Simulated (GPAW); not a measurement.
# 1T-ZrSe2 monolayer: simulated STM images

What would a tunnelling microscope show on 1T-ZrSe2 monolayer?

Calculated with GPAW 26.7.0; GPAW, PAW setups; layer in a repeated cell with vacuum, relaxation of atoms and in-plane cell, in the first sound run; inputs show where later runs differ.

## 1. Starting point

The cell holds 3 atoms: 2 Se and 1 Zr. Cell: a = 3.800 Å, b = 3.800 Å, c = 21.463 Å, α = 90.0°, β = 90.0°, γ = 120.0°. Vacuum lies along c.

## 2. Relaxing the atoms

Forces are removed first; all later runs use this geometry.

Contents of run.py:

```python
import json
import numpy as np
from ase import Atoms
from ase.filters import FrechetCellFilter
from ase.optimize import BFGS
from gpaw import GPAW, PW

slab = Atoms(
    ['Se', 'Zr', 'Se'],
    positions=[
        [1.90000, 1.09697, 9.00000],
        [0.00000, 0.00000, 10.73167],
        [-0.00000, 2.19393, 12.46335]],
    cell=[[3.8, 0.0, 0.0], [-1.9, 3.2909, 0.0], [0.0, 0.0, 21.4633]],
    pbc=[True, True, True])

slab.calc = GPAW(mode=PW(600), xc='PBE', kpts={'size': (9, 9, 1), 'gamma': True},
                 occupations={'name': 'fermi-dirac', 'width': 0.05}, nbands='160%',
                 convergence={'density': 1e-05}, maxiter=200,
                 symmetry={'tolerance': 1e-3}, txt='slab.txt')
result = {}
# The in-plane cell is free; stress needs a cell that repeats along all three vectors
path = []
opt = BFGS(FrechetCellFilter(slab, mask=[1, 1, 0, 0, 0, 1]), maxstep=0.2)
opt.attach(lambda: path.append((slab.get_potential_energy(), slab.positions.tolist(), slab.get_forces().tolist())))
result['relaxed'] = bool(opt.run(fmax=0.02, steps=45))
result['path'] = path
result['cell'] = slab.cell.tolist()
print('in-plane lattice', slab.cell.cellpar().round(4)[[0, 1, 5]])
energy = slab.get_potential_energy()
fermi = slab.calc.get_fermi_level()
v = slab.calc.get_electrostatic_potential().mean((0, 1)) - fermi
n = slab.calc.get_pseudo_density().mean((0, 1))
L = slab.cell[2, 2]
z = np.arange(len(v)) * L / len(v)
low, high = slab.positions[:, 2].min(), slab.positions[:, 2].max()
below, above = np.interp([low - 6.8, high + 6.8], z, v)
slopes = [np.interp(x, z, np.gradient(v, z)) for x in (low - 6.8, high + 6.8)]
eps = np.array([[slab.calc.get_eigenvalues(k, s) for k in range(len(slab.calc.get_ibz_k_points()))]
                for s in range(slab.calc.get_number_of_spins())]) - fermi
top, bottom = eps[eps < 0].max(), eps[eps > 0].min()
dipole = slab.get_dipole_moment()[2]
print(f'energy {energy:.4f} eV, Fermi level {fermi:.4f} eV, dipole {dipole:.5f} e A')
print(f'potential 6.8 A off the faces, from the Fermi level: lower {below:.4f} eV, upper {above:.4f} eV')
print(f'slope of the potential there: lower {slopes[0]:.5f}, upper {slopes[1]:.5f} eV/A')
print(f'nearest levels on the mesh: {top:.4f} and {bottom:.4f} eV')
print('magnetic moment', round(slab.get_magnetic_moment(), 3))
result.update(energy=energy, fermi=fermi, dipole=dipole, below=below, above=above, slopes=slopes, edges=[top, bottom],
              z=z.tolist(), v=v.tolist(), n=n.tolist(), positions=slab.positions.tolist(),
              forces=slab.get_forces(apply_constraint=False).tolist(), moments=slab.get_magnetic_moments().tolist())
json.dump(result, open('result.json', 'w'))
```

Run with:

```
> OMP_NUM_THREADS=1 OPENBLAS_NUM_THREADS=1 python run.py
```

What it wrote:

```text
Step          Energy          fmax
BFGS:    0      -18.265250        1.354506
BFGS:    1      -18.326796        1.158989
BFGS:    2      -18.456515        0.410028
BFGS:    3      -18.462254        0.234415
BFGS:    4      -18.465259        0.184159
BFGS:    5      -18.477481        0.119126
BFGS:    6      -18.479008        0.044534
BFGS:    7      -18.479211        0.004039
in-plane lattice [  3.7961   3.7961 120.    ]
energy -18.4791 eV, Fermi level -2.1634 eV, dipole 0.00067 e A
potential 6.8 A off the faces, from the Fermi level: lower 5.3926 eV, upper 5.3909 eV
slope of the potential there: lower 0.00033, upper 0.00036 eV/A
nearest levels on the mesh: -0.2327 and 0.2903 eV
magnetic moment 0.0
```

Wall time 4.5 min (1 thread of Arm Neoverse V2, shared host); peak memory 0.38 GiB.

This step gave:

* dipole along the normal: 6.74e-4 e·Å
* levels nearest the Fermi level on the mesh: -0.2327, 0.2903 eV from the Fermi level

The electrostatic potential energy of an electron (without an applied field's), less the Fermi level, planar mean by z:

| z (Å) | electrostatic potential energy of an electron (without an applied field's), less the Fermi level, planar mean (eV) |
| --- | --- |
| 0 | 5.39 |
| 1 | 5.39 |
| 2 | 5.39 |
| 3 | 5.39 |
| 4 | 5.39 |
| 5 | 5.39 |
| 6 | 5.39 |
| 7 | 5.33 |
| 8 | 4.09 |
| 9 | -12.5 |
| 10 | -5.56 |
| 11 | -13.2 |
| 12 | -10.0 |
| 13 | 0.213 |
| 14 | 5.13 |
| 15 | 5.38 |
| 16 | 5.39 |
| 17 | 5.39 |
| 18 | 5.39 |
| 19 | 5.39 |
| 20 | 5.39 |
| 21 | 5.39 |

The pseudo valence density, planar mean oscillates, so the rows of the table below give means over windows of 1 Å about each position, cut where the curve ends. Its maxima inside the range that stand out by 2 % of the span (Å: e/Å³): 8.8: 0.303, 9.6: 0.368, 10.8: 0.848, 11.8: 0.368, 12.7: 0.303. Its minima: 9.1: 0.183, 10.0: 0.351, 11.5: 0.351, 12.4: 0.183.

Pseudo valence density, planar mean against z; means over each step:

| z (Å) | pseudo valence density, planar mean (e/Å³) |
| --- | --- |
| 5 | 1.1e-5 |
| 6 | 2.3e-4 |
| 7 | 0.00478 |
| 8 | 0.0866 |
| 9 | 0.258 |
| 10 | 0.427 |
| 11 | 0.633 |
| 12 | 0.299 |
| 13 | 0.195 |
| 14 | 0.0196 |
| 15 | 9.3e-4 |
| 16 | 4.6e-5 |

The relaxation lowered the energy of the cell by 0.216 eV (energies extrapolated to zero smearing; the optimiser's log prints free energies). The largest force left on a free atom is 0.0020 eV/Å.

## 3. The slab's potential

The work function is the vacuum plateau of the electrostatic potential less the Fermi level; a dipole layer lets the two faces have plateaus of their own.

This step: GPAW, PAW setups; slab in vacuum (GPAW 26.7.0).

The cell differs from the one that the last finished run ended in (c 21.463 → 21.162 Å).

Contents of run.py:

```python
import json
import numpy as np
from ase import Atoms
from ase.dft.stm import STM
from gpaw import GPAW, PW

slab = Atoms(
    ['Se', 'Zr', 'Se'],
    positions=[
        [1.89804, 1.09584, 9.00000],
        [0.00000, -0.00000, 10.58106],
        [-0.00000, 2.19166, 12.16214]],
    cell=[[3.79607, -0.0, 0.0], [-1.89804, 3.2875, 0.0], [0.0, 0.0, 21.1621]],
    pbc=[True, True, False])

slab.calc = GPAW(mode=PW(400), xc='PBE', kpts={'size': (9, 9, 1), 'gamma': True},
                 occupations={'name': 'fermi-dirac', 'width': 0.05}, nbands='160%',
                 convergence={'density': 1e-05}, maxiter=200,
                 poissonsolver={'dipolelayer': 'xy'},
                 symmetry={'tolerance': 1e-3}, txt='slab.txt')
result = {}
energy = slab.get_potential_energy()
fermi = slab.calc.get_fermi_level()
v = slab.calc.get_electrostatic_potential().mean((0, 1)) - fermi
n = slab.calc.get_pseudo_density().mean((0, 1))
L = slab.cell[2, 2]
z = np.arange(len(v)) * L / len(v)
low, high = slab.positions[:, 2].min(), slab.positions[:, 2].max()
below, above = np.interp([low - 6.8, high + 6.8], z, v)
slopes = [np.interp(x, z, np.gradient(v, z)) for x in (low - 6.8, high + 6.8)]
eps = np.array([[slab.calc.get_eigenvalues(k, s) for k in range(len(slab.calc.get_ibz_k_points()))]
                for s in range(slab.calc.get_number_of_spins())]) - fermi
top, bottom = eps[eps < 0].max(), eps[eps > 0].min()
dipole = slab.get_dipole_moment()[2]
print(f'energy {energy:.4f} eV, Fermi level {fermi:.4f} eV, dipole {dipole:.5f} e A')
print(f'potential 6.8 A off the faces, from the Fermi level: lower {below:.4f} eV, upper {above:.4f} eV')
print(f'slope of the potential there: lower {slopes[0]:.5f}, upper {slopes[1]:.5f} eV/A')
print(f'nearest levels on the mesh: {top:.4f} and {bottom:.4f} eV')
print('magnetic moment', round(slab.get_magnetic_moment(), 3))
result.update(energy=energy, fermi=fermi, dipole=dipole, below=below, above=above, slopes=slopes, edges=[top, bottom],
              z=z.tolist(), v=v.tolist(), n=n.tolist(), positions=slab.positions.tolist(),
              forces=slab.get_forces(apply_constraint=False).tolist(), moments=slab.get_magnetic_moments().tolist())

# Images need the states of the whole zone, up to time reversal
slab.calc = slab.calc.fixed_density(symmetry={'point_group': False}, txt='states.txt', nbands='250%',
                                    convergence={'bands': 'CBM+1.3'})
stm = STM(slab)
result['stm'] = []
for bias in [-1.0, 1.0]:
    height = high + 3.5
    current = stm.get_averaged_current(bias, height)
    x, y, h = stm.scan(bias, current)
    i, f = divmod(height / L * stm.ldos.shape[2], 1)
    I = abs((1 - f) * stm.ldos[:, :, int(i)] + f * stm.ldos[:, :, int(i) + 1])
    print(f'bias {bias} V: mean current at 3.5 A {current:.4e}, corrugation {np.ptp(h):.4f} A')
    result['stm'].append(dict(bias=bias, current=current, h=(h - high).tolist(), I=I.tolist()))
json.dump(result, open('result.json', 'w'))
```

What it wrote:

```text
energy -18.3943 eV, Fermi level -2.1187 eV, dipole 0.00052 e A
potential 6.8 A off the faces, from the Fermi level: lower 5.3959 eV, upper 5.3906 eV
slope of the potential there: lower -0.00002, upper 0.00002 eV/A
nearest levels on the mesh: -0.2324 and 0.2900 eV
magnetic moment 0.0
bias -1.0 V: mean current at 3.5 A 4.6435e-06, corrugation 0.3471 A
bias 1.0 V: mean current at 3.5 A 6.3528e-06, corrugation 0.6255 A
```

Run time: 79 s. Hardware: 1 thread; peak memory 0.37 GiB.

This step gave:

| Item | Value |
| --- | --- |
| dipole along the normal | 5.22e-4 e·Å |
| levels nearest the Fermi level on the mesh | -0.2324, 0.2900 eV from the Fermi level |
| upper work function | 5.391 eV |
| lower work function | 5.396 eV |
| corrugation -1 | 0.3471 Å |
| corrugation 1 | 0.6255 Å |
| upper ionisation energy | 5.623 eV |

The electrostatic potential energy of an electron (without an applied field's), less the Fermi level, planar mean by z:

| z (Å) | electrostatic potential energy of an electron (without an applied field's), less the Fermi level, planar mean (eV) |
| --- | --- |
| 0 | 5.39 |
| 1 | 5.40 |
| 2 | 5.40 |
| 3 | 5.40 |
| 4 | 5.40 |
| 5 | 5.40 |
| 6 | 5.39 |
| 7 | 5.30 |
| 8 | 3.34 |
| 9 | -14.4 |
| 10 | -7.30 |
| 11 | -10.2 |
| 12 | -13.1 |
| 13 | 2.03 |
| 14 | 5.23 |
| 15 | 5.38 |
| 16 | 5.39 |
| 17 | 5.39 |
| 18 | 5.39 |
| 19 | 5.39 |
| 20 | 5.39 |
| 21 | 5.39 |

The pseudo valence density, planar mean oscillates, so the rows of the table below give means over windows of 1 Å about each position, cut where the curve ends. Its maxima inside the range that stand out by 2 % of the span (Å: e/Å³): 8.6: 0.303, 9.5: 0.367, 10.6: 0.872, 11.7: 0.367, 12.5: 0.303. Its minima: 9.1: 0.199, 9.7: 0.349, 11.4: 0.349, 12.1: 0.199.

Pseudo valence density, planar mean against z; means over each step:

z (Å), pseudo valence density, planar mean (e/Å³) and a bar:
```
        5      0.000 
        6      0.000 
        7      0.008 
        8      0.122 ######
        9      0.273 ##############
       10      0.494 ##########################
       11      0.566 ##############################
       12      0.286 ###############
       13      0.161 #########
       14      0.013 #
       15      0.001 
       16      0.000
```

Tip height over the top atom over a1 and a2. Sample bias -1 V, constant current at the mean current 3.5 Å over the top atom.

Ten even steps from '0' (3.32 Å) to '9' (3.67 Å):
```
001345667766543100
013456777776543100
134577888877543111
245778999877542111
356789999876532112
467899999876432123
567899998765421124
677899987764311134
677888877643211234
667777766432111234
566776654321001234
455555443210001234
344443321110011123
233322211111111122
111111111222211111
000111223333322111
000112344444432110
000123456665432100
```
Columns: a1 from 0 to 0.944; rows upwards: a2 from 0 to 0.944.

Local density of states summed over the bias window over a1 and a2. Sample bias -1 V, constant height 3.5 Å over the top atom.

Values in units of 1e-6 arbitrary, 12 rows by 16 columns, each cell a mean:
```
3.3 3.5 3.9 4.3 4.9 5.3 5.7 5.9 5.9 5.6 5.2 4.7 4.2 3.7 3.4 3.2
3.6 3.9 4.5 5.1 5.8 6.3 6.6 6.7 6.5 6.0 5.4 4.8 4.2 3.7 3.4 3.4
4.1 4.7 5.4 6.2 6.8 7.3 7.5 7.3 6.8 6.2 5.4 4.7 4.1 3.7 3.6 3.7
4.5 5.3 6.1 6.8 7.4 7.7 7.7 7.3 6.7 5.9 5.1 4.4 3.9 3.7 3.7 3.9
5.0 5.8 6.5 7.1 7.5 7.5 7.3 6.8 6.0 5.3 4.5 4.0 3.7 3.7 3.9 4.3
5.2 5.9 6.5 6.9 7.0 6.9 6.6 6.0 5.3 4.6 4.1 3.7 3.6 3.7 4.0 4.5
5.1 5.5 5.9 6.1 6.1 5.8 5.4 4.9 4.3 3.9 3.6 3.4 3.4 3.6 4.0 4.5
4.7 5.0 5.2 5.3 5.1 4.9 4.5 4.2 3.8 3.5 3.4 3.3 3.4 3.6 3.9 4.3
4.1 4.3 4.3 4.3 4.2 4.0 3.8 3.7 3.5 3.4 3.4 3.4 3.5 3.6 3.8 4.0
3.7 3.7 3.7 3.7 3.7 3.7 3.7 3.7 3.6 3.6 3.6 3.6 3.6 3.6 3.7 3.7
3.3 3.3 3.4 3.5 3.6 3.8 4.0 4.1 4.2 4.2 4.2 4.0 3.8 3.7 3.5 3.4
3.2 3.2 3.4 3.7 4.0 4.3 4.6 4.9 5.0 4.9 4.6 4.3 4.0 3.7 3.4 3.2
```
Columns: a1 from 0 to 0.944; rows upwards: a2 from 0 to 0.944.

Tip height over the top atom over a1 and a2. Sample bias 1 V, constant current at the mean current 3.5 Å over the top atom.

Ten even steps from '0' (3.09 Å) to '9' (3.72 Å):
```
012456778877654210
124567888887654210
245678899887654211
456789999987654323
567899999987654334
678899999887654445
778999999877654456
788999998876554556
788899888766544566
778888877665555566
777777776655555566
666666665555555556
555555555455554555
444444444455544444
222233445555554433
111123455666554321
000134566666654310
001245677777654210
```
Columns: a1 from 0 to 0.944; rows upwards: a2 from 0 to 0.944.

Local density of states summed over the bias window over a1 and a2. Sample bias 1 V, constant height 3.5 Å over the top atom.

Ten even steps from '0' (0.29 × 1e-5 arbitrary) to '9' (1.20 × 1e-5 arbitrary):
```
001123456654321100
011235667665321100
112456788765421100
123568898865321111
235689999865322112
346789998764322122
456899998654322223
467889887643322233
566788766543222234
456666654433222334
445555443332222333
333433333222222233
222222222222222222
111112222222222222
111111122233222111
000011223333322110
000012233443322100
000112344544321100
```
Columns: a1 from 0 to 0.944; rows upwards: a2 from 0 to 0.944.

The layer is gapped, so the Fermi level lies somewhere inside the gap, set by smearing and numerics, and these work functions are no property of the material; the band edges below the vacuum level are. The potential is flat to 2.3e-5 eV/Å where it is read, so the vacuum is wide enough.

## 4. A changed run

One more run, with changed settings.

run.py: that of step 3 with these lines changed.

```diff
@@ -3,4 +3,4 @@
 from ase import Atoms
-from ase.dft.stm import STM
 from gpaw import GPAW, PW
+from gpaw.external import ConstantElectricField
 
@@ -13,3 +13,3 @@
     cell=[[3.79607, -0.0, 0.0], [-1.89804, 3.2875, 0.0], [0.0, 0.0, 21.1621]],
-    pbc=[True, True, False])
+    pbc=[True, True, True])
 
@@ -17,4 +17,4 @@
                  occupations={'name': 'fermi-dirac', 'width': 0.05}, nbands='160%',
-                 convergence={'density': 1e-05}, maxiter=200,
-                 poissonsolver={'dipolelayer': 'xy'},
+                 convergence={'density': 1e-05}, maxiter=50,
+                 external=ConstantElectricField(0.1, [0, 0, 1]),
                  symmetry={'tolerance': 1e-3}, txt='slab.txt')
@@ -42,16 +42,2 @@
               forces=slab.get_forces(apply_constraint=False).tolist(), moments=slab.get_magnetic_moments().tolist())
-
-# Images need the states of the whole zone, up to time reversal
-slab.calc = slab.calc.fixed_density(symmetry={'point_group': False}, txt='states.txt', nbands='250%',
-                                    convergence={'bands': 'CBM+1.3'})
-stm = STM(slab)
-result['stm'] = []
-for bias in [-1.0, 1.0]:
-    height = high + 3.5
-    current = stm.get_averaged_current(bias, height)
-    x, y, h = stm.scan(bias, current)
-    i, f = divmod(height / L * stm.ldos.shape[2], 1)
-    I = abs((1 - f) * stm.ldos[:, :, int(i)] + f * stm.ldos[:, :, int(i) + 1])
-    print(f'bias {bias} V: mean current at 3.5 A {current:.4e}, corrugation {np.ptp(h):.4f} A')
-    result['stm'].append(dict(bias=bias, current=current, h=(h - high).tolist(), I=I.tolist()))
 json.dump(result, open('result.json', 'w'))
```

What it wrote:

```text
energy -18.3967 eV, Fermi level -2.1194 eV, dipole 0.04785 e A
potential 6.8 A off the faces, from the Fermi level: lower 5.4664 eV, upper 5.3221 eV
slope of the potential there: lower 0.03276, upper 0.03281 eV/A
nearest levels on the mesh: -0.2324 and 0.2900 eV
magnetic moment 0.0
```

Wall time 62 s (1 thread); peak memory 0.29 GiB.

The run finished. A setting was moved off its sound value on purpose, so it serves as a test and not as the result.

The fault put into the input: a field without a dipole layer in a repeating cell (field = 0.1, dipole = false and pbc_z = true).

The two runs compared:

| quantity | this run | sound run | difference |
| --- | --- | --- | --- |
| dipole along the normal (e·Å) | 0.047845 | 5.225e-4 | 0.0473 |

One result that differs is the dipole along the normal, 0.0478 e·Å against 5.2e-4 e·Å.

## 5. Results

```json
{
 "work function, upper and lower face (Fermi level placed in the gap by the smearing)": "5.391 and 5.396 eV",
 "ionisation energy from the upper face (highest filled level on the mesh)": "5.62 eV",
 "electron affinity from the upper face (lowest empty Kohn-Sham level on the mesh)": "5.10 eV",
 "dipole along the normal": "5.2e-4 e Å, near the numerical noise",
 "corrugation at -1 V": "0.347 Å",
 "corrugation at 1 V": "0.626 Å"
}
```

**Reading.** The corrugation at constant current is largest at 1 V, where the tip height varies by 0.63 Å over the cell. Negative sample bias images filled states, positive bias empty ones. The levels nearest the Fermi level on the mesh lie 0.522 eV apart, so the slab is gapped there: the smearing puts the Fermi level inside the gap, and from either face the ionisation energy is the work function plus 0.23 eV. Both are Kohn-Sham levels on the mesh, and semilocal gaps are too small, so the affinity tends to come out too large and the ionisation energy too small. The images are of Tersoff-Hamann type: an s-wave tip, no tip-sample forces, heights closer than in a microscope. Biases count from a Fermi level whose place in the gap is arbitrary, so only their reach past the band edges has a meaning. The small printed dipole stands for a step of -7.6 meV from the lower to the upper face, and the probes find -5.3 meV; values this small are near the numerical noise of both. The layer's cell and atoms come from the relaxation; spin-orbit coupling and temperature are left out.

[Logs are printed without paths, hosts, clocks, repeated set-up lines and the standing remarks that a program may print on its own settings, such as how far it seeks lower states.]

[Hosts, paths, dates, database ids (printed as entryN), source tags and the programs' standing remarks are cut or masked in the printed files.]
